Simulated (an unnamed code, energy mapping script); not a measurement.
# LiTiO2 in the alpha-NaFeO2 structure: exchange couplings from total energies, part 2 of 3

Wanted: the magnetic order of LiTiO2 in the alpha-NaFeO2 structure, its couplings and an estimate of its ordering temperature, by PBE+U with a computed U.

PBE with U on Ti d by linear response, ortho-atomic projectors; plane waves, U on orthogonalised atomic orbitals unless named otherwise, collinear spin, no spin–orbit coupling.

So far. Step 4 (Run 1 (parallel; cell A, 8 atoms)): The run ends ferromagnetic.

## (5) Run 2 (compensated +−; cell A, 8 atoms)

Level of this step: PBE with U = 5.24 eV on Ti d, ortho-atomic projectors (unnamed code).

This order reverses 4 of the 6 neighbours at 3.02 Å, 4 of the 6 neighbours at 5.10 Å and 0 of the 6 neighbours at 5.93 Å, counted for an average magnetic atom.

File input.yaml:

```yaml
crystal:
  lattice:
    - [1.510010433, -2.615414791, 0.0]
    - [1.510010433, 0.87180493, 4.793605412]
    - [-4.530031299, -2.615414791, 0.0]
  atoms:
    - { symbol: Li, position: [0.5, 0.0, 0.5] }
    - { symbol: Li, position: [0.0, 0.0, 0.0] }
    - { symbol: Ti, position: [0.5, 0.5, 0.0], spin: 1.0 }
    - { symbol: Ti, position: [0.0, 0.5, 0.5], spin: -1.0 }
    - { symbol: O, position: [0.5, 0.731908164, 0.743969388] }
    - { symbol: O, position: [0.0, 0.731908164, 0.243969388] }
    - { symbol: O, position: [0.5, 0.268091836, 0.256030612] }
    - { symbol: O, position: [0.0, 0.268091836, 0.756030612] }
magnetization:
  spin_polarized: true
kpoints:
  mp_grid: { grid: [9, 6, 5] }
hamiltonian:
  xc: pbe
  hubbard:
    sites:
      - { species: Ti, l: d, u_eff: 5.24 }
      - { site: 2, l: d, u_eff: 5.24, starting_ns: [{ spin: up, occupation_matrix: ti2_major }, { spin: down, occupation_matrix: ti2_minor }] }
      - { site: 3, l: d, u_eff: 5.24, starting_ns: [{ spin: up, occupation_matrix: ti2_minor }, { spin: down, occupation_matrix: ti2_major }] }
    projectors: ortho-atomic
    occupation_matrices:
      ti2_major:
        matrix:
          - [0.232, 0.175, -0.101, -0.119, 0.206]
          - [0.175, 0.404, -0.123, -0.158, 0.214]
          - [-0.101, -0.123, 0.262, 0.032, -0.158]
          - [-0.119, -0.158, 0.032, 0.256, -0.2]
          - [0.206, 0.214, -0.158, -0.2, 0.487]
      ti2_minor:
        matrix:
          - [0.083, 0.0, 0.0, 0.004, -0.006]
          - [0.0, 0.157, 0.005, 0.003, -0.063]
          - [0.0, 0.005, 0.163, -0.059, 0.003]
          - [0.004, 0.003, -0.059, 0.136, 0.001]
          - [-0.006, -0.063, 0.003, 0.001, 0.135]
scf:
  occupations: { method: fermi_dirac, width: 0.05 }
output:
  eigenvalues: true
```

The run is started by

```console
$ dft run input.yaml --threads 4 --pin off --max-ram 8192MiB --backend cpu --events-out ev --progress --plain --runs-dir out
```

Numbers of over 12 decimals in the logs are rounded to 6 here.

What it wrote:

```text
[...]
Crystal: 8 atoms, lattice volume = 75.726 Å³
Basis set: ecut = 420 eV, 1465 PW (Γ)
Bands: 36, of which v1, the nominal top of the filled ones, is band 27 counted from 1 (26 counted from 0)
Symmetry: 2 space group operations
k-points: 136 of 270
[...]
Starting moments: Σ|m| = 2 μB on 2 of 8 sites
[...]
SCF iter   1: F=—  HF=-7681.675970 eV  |F-HF|=—  |Δ(HF+E_count)|=         —  Δρ=4.30e-2 (↑4.30e-2 ↓4.30e-2)  dr2=2.42e0  dr2_m=4.47e-1  M=0.000 μB ∫|m|=2.055 μB  β_m=1.00  ethr=3.10e-3  ⟨swp⟩=6.4  Hψ=19375  notcnv=0  defer=1
[...]
SCF iter  71: F=—  HF=-7681.933904 eV  |F-HF|=—  |Δ(HF+E_count)|=   1.01e-3  Δρ=5.07e-4 (↑5.07e-4 ↓5.07e-4)  dr2=1.26e-4  dr2_m=8.94e-5  M=0.000 μB ∫|m|=2.038 μB  ethr=1.06e-8  ⟨swp⟩=4.0  Hψ=22700  notcnv=0
[...]
iteration 71: the SCF's residuals had fallen too slowly under its mixing. It goes on by minimising its free energy, and can end on another state than longer mixing would; under `scf.algorithm: density_mixing` no SCF does so, but by `scf.convergence.dm_fallback`
SCF iter  72: F=—  HF=-7681.942229 eV  |F-HF|=—  |Δ(HF+E_count)|=   8.33e-3  Δρ=6.28e-4 (↑6.28e-4 ↓6.28e-4)  dr2=3.39e-4  dr2_m=8.68e-5  M=0.000 μB ∫|m|=2.044 μB  ethr=1.06e-8  ⟨swp⟩=5.3  Hψ=30918  notcnv=0
[...]
SCF iter  81: F=-7681.957100 eV  HF=-7681.957100 eV  |F-HF|=6.04e-9  |Δ(HF+E_count)|=  5.46e-12  Δρ=1.88e-6 (↑1.88e-6 ↓1.88e-6)  dr2=8.55e-9  dr2_m=1.99e-10  M=0.000 μB ∫|m|=2.074 μB  ethr=1.58e-11  ⟨swp⟩=1.1  Hψ=14125  notcnv=0
SCF 1 converged in 81 iterations: F = -7681.957100 eV  dr2 = 8.55e-9
[...]
WARN: hamiltonian.hubbard: on 2 of 4 specified blocks the occupation matrix of this SCF's result fails the test of the specified filling. At site 2 ↑ (sites count from 0 in the list of atoms of the cell that this SCF solves) the least filled combination of the orbitals specified full has occupation 0.666, and the fullest combination of the orbitals specified empty has occupation 0.418; the filling counts as kept wher [...]
SCF converged after 81 iterations
Magnetization: 0.0000 μB (27.0000 up, 27.0000 down)
Absolute magnetization: 2.0556 μB (∫|ρ↑−ρ↓|, with the PAW one-centre terms)
[...]
Per-site moments (μB) at R_I (Å): [(-0.00101606, 0.893491), (0.00101606, 0.893491), (0.714121, 0.852988), (-0.714121, 0.852988), (0.00679462, 0.852988), (-0.00679462, 0.852988), (0.00679462, 0.852988), (-0.00679462, 0.852988)]
Free energy (F): -7681.957100 eV
[...]
Internal energy: -7681.957100 eV  (E = F + TS)
E sigma→0 (E₀):  -7681.957100 eV
Fermi energy:    11.064347 eV
[...]
--- Specified on-site occupations, and those of the state reported ---
  electrons in the specified blocks: 4.6300 specified, 4.6249 found
[...]
--- Band table (eV; the first three rows and the last of 272) ---
  k-point 0 ↑: bands = [... 23 lower, 7.9777, 8.0243, 8.0722, 8.9258, 12.1435, 13.1348, 13.7563, 14.4268, ... 5 higher]
  k-point 1 ↑: bands = [... 23 lower, 7.5394, 7.7715, 8.1317, 9.1199, 12.2753, 13.1115, 13.7436, 14.3355, ... 5 higher]
  k-point 2 ↑: bands = [... 23 lower, 7.5724, 7.7754, 8.0821, 9.3405, 12.4803, 13.0357, 13.7264, 14.2118, ... 5 higher]
  k-point 135 ↓: bands = [... 23 lower, 6.7464, 6.8850, 7.2360, 9.7694, 13.0819, 13.7114, 14.1140, 14.6751, ... 5 higher]
Occupation matrices written to <dir>
```

Run time: 1.8 min. Hardware: 4 threads of Arm Neoverse V2, shared host; peak memory 1.3 GiB.

Spin moment in the sphere by atom:

```tsv
atom	spin moment in the sphere (μB)
Li1	-0.001
Li2	0.001
Ti3	0.714
Ti4	-0.714
O5	0.007
O6	-0.007
O7	0.007
O8	-0.007
```

The run ends antiferromagnetic, 12.91 meV a magnetic atom below the parallel order of its cell.

## (6) Parallel start in cell B (8 atoms)

A new cell needs its own zero of energy.

This run holds the same structure in another cell (b 5.101 → 3.020 Å, c 5.231 → 9.744 Å, α 110.0 → 81.1°, β 90.0 → 81.1°, γ 90.0 → 60.0°).

File input.yaml:

```yaml
crystal:
  lattice:
    - [1.510010433, -2.615414791, 0.0]
    - [3.020020866, 0.0, 0.0]
    - [1.510010433, -0.871804931, 9.587210824]
  atoms:
    - { symbol: Li, position: [0.0, 0.0, 0.0] }
    - { symbol: Li, position: [0.5, 0.5, 0.5] }
    - { symbol: Ti, position: [0.75, 0.75, 0.75], spin: 1.0 }
    - { symbol: Ti, position: [0.25, 0.25, 0.25], spin: 1.0 }
    - { symbol: O, position: [0.878015306, 0.878015306, 0.365954082] }
    - { symbol: O, position: [0.378015306, 0.378015306, 0.865954082] }
    - { symbol: O, position: [0.621984694, 0.621984694, 0.134045918] }
    - { symbol: O, position: [0.121984694, 0.121984694, 0.634045918] }
magnetization:
  spin_polarized: true
kpoints:
  mp_grid: { grid: [10, 10, 10] }
hamiltonian:
  xc: pbe
  hubbard:
    sites:
      - { species: Ti, l: d, u_eff: 5.24 }
      - { site: 2, l: d, u_eff: 5.24, starting_ns: [{ spin: up, occupation_matrix: ti2_major }, { spin: down, occupation_matrix: ti2_minor }] }
      - { site: 3, l: d, u_eff: 5.24, starting_ns: [{ spin: up, occupation_matrix: ti2_major }, { spin: down, occupation_matrix: ti2_minor }] }
    projectors: ortho-atomic
    occupation_matrices:
      ti2_major:
        matrix:
          - [0.232, 0.175, -0.101, -0.119, 0.206]
          - [0.175, 0.404, -0.123, -0.158, 0.214]
          - [-0.101, -0.123, 0.262, 0.032, -0.158]
          - [-0.119, -0.158, 0.032, 0.256, -0.2]
          - [0.206, 0.214, -0.158, -0.2, 0.487]
      ti2_minor:
        matrix:
          - [0.083, 0.0, 0.0, 0.004, -0.006]
          - [0.0, 0.157, 0.005, 0.003, -0.063]
          - [0.0, 0.005, 0.163, -0.059, 0.003]
          - [0.004, 0.003, -0.059, 0.136, 0.001]
          - [-0.006, -0.063, 0.003, 0.001, 0.135]
scf:
  occupations: { method: fermi_dirac, width: 0.05 }
output:
  eigenvalues: true
```

What it wrote:

```text
[...]
Crystal: 8 atoms, lattice volume = 75.726 Å³
Basis set: ecut = 420 eV, 1443 PW (Γ)
Bands: 36, of which v1, the nominal top of the filled ones, is band 27 counted from 1 (26 counted from 0)
Symmetry: 4 space group operations
k-points: 504 of 1000
[...]
Starting moments: Σ|m| = 2 μB on 2 of 8 sites
[...]
k-point 0 ↑: bands = [... 23 lower, 7.9661, 8.0115, 8.0528, 8.6800, 8.7694, 12.7104, 12.7143, 13.2584, ... 5 higher]
  k-point 1 ↑: bands = [... 23 lower, 7.9619, 8.0092, 8.0194, 8.6860, 8.7685, 12.7105, 12.7143, 13.2626, ... 5 higher]
  k-point 2 ↑: bands = [... 23 lower, 7.9233, 7.9640, 8.0021, 8.7001, 8.7659, 12.7110, 12.7142, 13.2749, ... 5 higher]
  k-point 503 ↓: bands = [... 23 lower, 7.1301, 7.1367, 7.1367, 12.9433, 12.9433, 14.7349, 14.7349, 15.5809, ... 5 higher]
Occupation matrices written to <dir>
[key lines of the parts left out:]
SCF converged after 14 iterations
Magnetization: 2.0000 μB (28.0000 up, 26.0000 down)
Free energy (F): -7681.931487 eV
Fermi energy:    11.308575 eV
```

Elapsed: 61 s, on 4 threads; peak memory 2.3 GiB; 3.9 min of CPU time.

The run ends ferromagnetic. For each magnetic atom its energy differs from the parallel run of the first cell by -0.11 meV, an error that one common reference would have brought in.

## (7) Order 4: compensated +−, cell B of 8 atoms

This order reverses 0 of the 6 neighbours at 3.02 Å, 6 of the 6 neighbours at 5.10 Å and 6 of the 6 neighbours at 5.93 Å, counted for an average magnetic atom.

Edit input.yaml of step 6 so:

```diff
@@ -9,3 +9,3 @@
     - { symbol: Ti, position: [0.75, 0.75, 0.75], spin: 1.0 }
-    - { symbol: Ti, position: [0.25, 0.25, 0.25], spin: 1.0 }
+    - { symbol: Ti, position: [0.25, 0.25, 0.25], spin: -1.0 }
     - { symbol: O, position: [0.878015306, 0.878015306, 0.365954082] }
@@ -24,3 +24,3 @@
       - { site: 2, l: d, u_eff: 5.24, starting_ns: [{ spin: up, occupation_matrix: ti2_major }, { spin: down, occupation_matrix: ti2_minor }] }
-      - { site: 3, l: d, u_eff: 5.24, starting_ns: [{ spin: up, occupation_matrix: ti2_major }, { spin: down, occupation_matrix: ti2_minor }] }
+      - { site: 3, l: d, u_eff: 5.24, starting_ns: [{ spin: up, occupation_matrix: ti2_minor }, { spin: down, occupation_matrix: ti2_major }] }
     projectors: ortho-atomic
```

What it wrote:

```text
[...]
Crystal: 8 atoms, lattice volume = 75.726 Å³
Basis set: ecut = 420 eV, 1443 PW (Γ)
Bands: 36, of which v1, the nominal top of the filled ones, is band 27 counted from 1 (26 counted from 0)
Symmetry: 2 space group operations
k-points: 504 of 1000
[...]
Starting moments: Σ|m| = 2 μB on 2 of 8 sites
[...]
k-point 1 ↑: bands = [... 23 lower, 7.9892, 8.0062, 8.0239, 8.7300, 12.7127, 13.3334, 13.3839, 13.8976, ... 5 higher]
  k-point 2 ↑: bands = [... 23 lower, 7.9335, 7.9833, 7.9992, 8.7352, 12.7128, 13.3371, 13.3841, 13.8959, ... 5 higher]
  k-point 503 ↓: bands = [... 23 lower, 7.1148, 7.1153, 7.1248, 9.7389, 12.8735, 12.9409, 14.1579, 14.7331, ... 5 higher]
Occupation matrices written to <dir>
[key lines of the parts left out:]
SCF converged after 16 iterations
Magnetization: 0.0000 μB (27.0000 up, 27.0000 down)
Free energy (F): -7681.932605 eV
Fermi energy:    11.297753 eV
```

The job ended after 36 s (4 threads; peak memory 2.1 GiB).

The run ends antiferromagnetic, 0.56 meV a magnetic atom below the parallel order of its cell.

## (8) Run 5 (parallel; cell C, 12 atoms)

A new cell needs its own zero of energy.

File input.yaml:

```yaml
crystal:
  lattice:
    - [-1.510010433, -0.87180493, -4.793605412]
    - [-4.530031299, -2.615414791, 0.0]
    - [-4.530031299, 2.615414791, 0.0]
  atoms:
    - { symbol: Li, position: [0.0, 0.666666667, 0.666666667] }
    - { symbol: Li, position: [0.0, 0.333333333, 0.333333333] }
    - { symbol: Li, position: [0.0, 0.0, 0.0] }
    - { symbol: Ti, position: [0.5, 0.166666667, 0.666666667], spin: 1.0 }
    - { symbol: Ti, position: [0.5, 0.833333333, 0.333333333], spin: 1.0 }
    - { symbol: Ti, position: [0.5, 0.5, 0.0], spin: 1.0 }
    - { symbol: O, position: [0.268091836, 0.910636055, 0.666666667] }
    - { symbol: O, position: [0.268091836, 0.577302721, 0.333333333] }
    - { symbol: O, position: [0.268091836, 0.243969388, 0.0] }
    - { symbol: O, position: [0.731908164, 0.422697279, 0.666666667] }
    - { symbol: O, position: [0.731908164, 0.089363945, 0.333333333] }
    - { symbol: O, position: [0.731908164, 0.756030612, 0.0] }
magnetization:
  spin_polarized: true
kpoints:
  mp_grid: { grid: [6, 6, 6] }
hamiltonian:
  xc: pbe
  hubbard:
    sites:
      - { species: Ti, l: d, u_eff: 5.24 }
      - { site: 3, l: d, u_eff: 5.24, starting_ns: [{ spin: up, occupation_matrix: ti2_major }, { spin: down, occupation_matrix: ti2_minor }] }
      - { site: 4, l: d, u_eff: 5.24, starting_ns: [{ spin: up, occupation_matrix: ti2_major }, { spin: down, occupation_matrix: ti2_minor }] }
      - { site: 5, l: d, u_eff: 5.24, starting_ns: [{ spin: up, occupation_matrix: ti2_major }, { spin: down, occupation_matrix: ti2_minor }] }
    projectors: ortho-atomic
    occupation_matrices:
      ti2_major:
        matrix:
          - [0.232, 0.175, -0.101, -0.119, 0.206]
          - [0.175, 0.404, -0.123, -0.158, 0.214]
          - [-0.101, -0.123, 0.262, 0.032, -0.158]
          - [-0.119, -0.158, 0.032, 0.256, -0.2]
          - [0.206, 0.214, -0.158, -0.2, 0.487]
      ti2_minor:
        matrix:
          - [0.083, 0.0, 0.0, 0.004, -0.006]
          - [0.0, 0.157, 0.005, 0.003, -0.063]
          - [0.0, 0.005, 0.163, -0.059, 0.003]
          - [0.004, 0.003, -0.059, 0.136, 0.001]
          - [-0.006, -0.063, 0.003, 0.001, 0.135]
scf:
  occupations: { method: fermi_dirac, width: 0.05 }
output:
  eigenvalues: true
```

What it wrote:

```text
[...]
Crystal: 12 atoms, lattice volume = 113.588 Å³
Basis set: ecut = 420 eV, 2233 PW (Γ)
Bands: 54, of which v1, the nominal top of the filled ones, is band 41 counted from 1 (40 counted from 0)
Symmetry: 6 space group operations
k-points: 112 of 216
[...]
Starting moments: Σ|m| = 3 μB on 3 of 12 sites
[...]
k-point 1 ↑: bands = [... 37 lower, 7.7512, 8.1305, 9.0361, 9.4891, 9.8775, 12.8177, 13.1348, 13.2268, ... 9 higher]
  k-point 2 ↑: bands = [... 37 lower, 7.2390, 8.0791, 9.1479, 9.4511, 9.8849, 12.9312, 13.0128, 13.1524, ... 9 higher]
  k-point 111 ↓: bands = [... 37 lower, 7.7348, 7.7348, 12.7155, 13.5750, 13.5750, 13.8867, 13.8867, 14.5904, ... 9 higher]
Occupation matrices written to <dir>
[key lines of the parts left out:]
SCF converged after 14 iterations
Magnetization: 3.0000 μB (42.0000 up, 39.0000 down)
Free energy (F): -11522.897360 eV
Fermi energy:    11.308245 eV
```

Wall time 34 s (4 threads); peak memory 1.3 GiB; 2.2 min of CPU time.

The run ends ferromagnetic. For each magnetic atom its energy differs from the parallel run of the first cell by -0.15 meV, an error that one common reference would have brought in.

## (9) Uncompensated ++− start in cell C (12 atoms)

Reversing part of the moments probes the couplings between the two sets.

Edit input.yaml of step 8 so:

```diff
@@ -11,3 +11,3 @@
     - { symbol: Ti, position: [0.5, 0.833333333, 0.333333333], spin: 1.0 }
-    - { symbol: Ti, position: [0.5, 0.5, 0.0], spin: 1.0 }
+    - { symbol: Ti, position: [0.5, 0.5, 0.0], spin: -1.0 }
     - { symbol: O, position: [0.268091836, 0.910636055, 0.666666667] }
@@ -29,3 +29,3 @@
       - { site: 4, l: d, u_eff: 5.24, starting_ns: [{ spin: up, occupation_matrix: ti2_major }, { spin: down, occupation_matrix: ti2_minor }] }
-      - { site: 5, l: d, u_eff: 5.24, starting_ns: [{ spin: up, occupation_matrix: ti2_major }, { spin: down, occupation_matrix: ti2_minor }] }
+      - { site: 5, l: d, u_eff: 5.24, starting_ns: [{ spin: up, occupation_matrix: ti2_minor }, { spin: down, occupation_matrix: ti2_major }] }
     projectors: ortho-atomic
```

What it wrote:

```text
Warning: crystal.symmetry: narrowed to the stabiliser of the occupation matrices — unitary ops 4 → 2; lowered by the specified shells (site 3, l: d), (site 4, l: d), (site 5, l: d); largest admitted image defect 2.2e-16, smallest excluded 3.6e-1 — at a splitting's scale: the group the occupation matrices' own texture admits
Engine: dft, aarch64-unknown-linux-gnu
Pseudopotentials: kind: paw
Pseudopotential: Li, paw, valence charge 3, recommended cutoff 420 eV (normal), Li.paw
[...]
iteration 82: the SCF's residuals had fallen too slowly under its mixing. It goes on by minimising its free energy, and can end on another state than longer mixing would; under `scf.algorithm: density_mixing` no SCF does so, but by `scf.convergence.dm_fallback`
SCF iter  83: F=—  HF=-11522.897997 eV  |F-HF|=—  |Δ(HF+E_count)|=   1.63e-3  Δρ=2.03e-4 (↑1.51e-4 ↓2.03e-4)  dr2=9.53e-5  dr2_m=9.66e-6  M=1.000 μB ∫|m|=3.062 μB  ethr=2.16e-9  ⟨swp⟩=4.8  Hψ=67549  notcnv=0
SCF iter  84: F=—  HF=-11522.904316 eV  |F-HF|=—  |Δ(HF+E_count)|=   6.32e-3  Δρ=4.76e-4 (↑4.76e-4 ↓3.69e-4)  dr2=4.61e-4  dr2_m=4.22e-5  M=1.000 μB ∫|m|=3.088 μB  ethr=2.16e-9  ⟨swp⟩=6.4  Hψ=66687  notcnv=0
```

Elapsed: 5.9 min, on 4 threads; peak memory 3.4 GiB.

The run was stopped unfinished when the time set aside for it ran out, so what it printed is not taken as a result.

## (10) Run 7 (parallel; cell D, 8 atoms)

The parallel order again, as the reference for this cell.

File input.yaml:

```yaml
crystal:
  lattice:
    - [3.020020866, 0.0, 0.0]
    - [-1.510010433, 0.87180493, 4.793605412]
    - [0.0, -5.230829582, 0.0]
  atoms:
    - { symbol: Li, position: [0.5, 0.0, 0.5] }
    - { symbol: Li, position: [0.0, 0.0, 0.0] }
    - { symbol: Ti, position: [0.25, 0.5, 0.75], spin: 1.0 }
    - { symbol: Ti, position: [0.75, 0.5, 0.25], spin: 1.0 }
    - { symbol: O, position: [0.865954082, 0.731908164, 0.621984694] }
    - { symbol: O, position: [0.365954082, 0.731908164, 0.121984694] }
    - { symbol: O, position: [0.634045918, 0.268091836, 0.878015306] }
    - { symbol: O, position: [0.134045918, 0.268091836, 0.378015306] }
magnetization:
  spin_polarized: true
kpoints:
  mp_grid: { grid: [9, 9, 5] }
hamiltonian:
  xc: pbe
  hubbard:
    sites:
      - { species: Ti, l: d, u_eff: 5.24 }
      - { site: 2, l: d, u_eff: 5.24, starting_ns: [{ spin: up, occupation_matrix: ti2_major }, { spin: down, occupation_matrix: ti2_minor }] }
      - { site: 3, l: d, u_eff: 5.24, starting_ns: [{ spin: up, occupation_matrix: ti2_major }, { spin: down, occupation_matrix: ti2_minor }] }
    projectors: ortho-atomic
    occupation_matrices:
      ti2_major:
        matrix:
          - [0.232, 0.175, -0.101, -0.119, 0.206]
          - [0.175, 0.404, -0.123, -0.158, 0.214]
          - [-0.101, -0.123, 0.262, 0.032, -0.158]
          - [-0.119, -0.158, 0.032, 0.256, -0.2]
          - [0.206, 0.214, -0.158, -0.2, 0.487]
      ti2_minor:
        matrix:
          - [0.083, 0.0, 0.0, 0.004, -0.006]
          - [0.0, 0.157, 0.005, 0.003, -0.063]
          - [0.0, 0.005, 0.163, -0.059, 0.003]
          - [0.004, 0.003, -0.059, 0.136, 0.001]
          - [-0.006, -0.063, 0.003, 0.001, 0.135]
scf:
  occupations: { method: fermi_dirac, width: 0.05 }
output:
  eigenvalues: true
```

What it wrote:

```text
[...]
Crystal: 8 atoms, lattice volume = 75.726 Å³
Basis set: ecut = 420 eV, 1459 PW (Γ)
Bands: 36, of which v1, the nominal top of the filled ones, is band 27 counted from 1 (26 counted from 0)
Symmetry: 4 space group operations
k-points: 203 of 405
[...]
Starting moments: Σ|m| = 2 μB on 2 of 8 sites
[...]
k-point 0 ↑: bands = [... 23 lower, 7.9662, 8.0115, 8.0527, 8.6800, 9.2354, 12.7143, 12.9596, 13.4341, ... 5 higher]
  k-point 1 ↑: bands = [... 23 lower, 7.5150, 7.6568, 8.1052, 8.9566, 9.2713, 12.7351, 12.9377, 13.4873, ... 5 higher]
  k-point 2 ↑: bands = [... 23 lower, 7.1809, 7.5483, 7.9864, 9.2307, 9.3117, 12.7885, 12.8726, 13.6176, ... 5 higher]
  k-point 202 ↓: bands = [... 23 lower, 6.9235, 7.1911, 7.3757, 13.2266, 13.3794, 14.3585, 14.4362, 15.2790, ... 5 higher]
Occupation matrices written to <dir>
[key lines of the parts left out:]
SCF converged after 14 iterations
Magnetization: 2.0000 μB (28.0000 up, 26.0000 down)
Free energy (F): -7681.931451 eV
Fermi energy:    11.308176 eV
```

The job ended after 28 s (4 threads; peak memory 1.1 GiB; 1.8 min of CPU time).

The run ends ferromagnetic. For each magnetic atom its energy differs from the parallel run of the first cell by -0.09 meV, an error that one common reference would have brought in.

(Continued in part 3 of 3.)

[Logs and program files are shortened in this print: banners, set-up blocks, solver, clock and traceback lines can be left out without a mark of their own.]

[Logs are printed without paths, hosts, clocks, repeated set-up lines and the standing remarks that a program may print on its own settings, such as how far it seeks lower states.]

[Hosts, paths, dates, database ids (printed as entryN), source tags and the programs' standing remarks are cut or masked in the printed files.]

[Where a cell is said to come from a database of computed structures, the database is the Materials Project.]
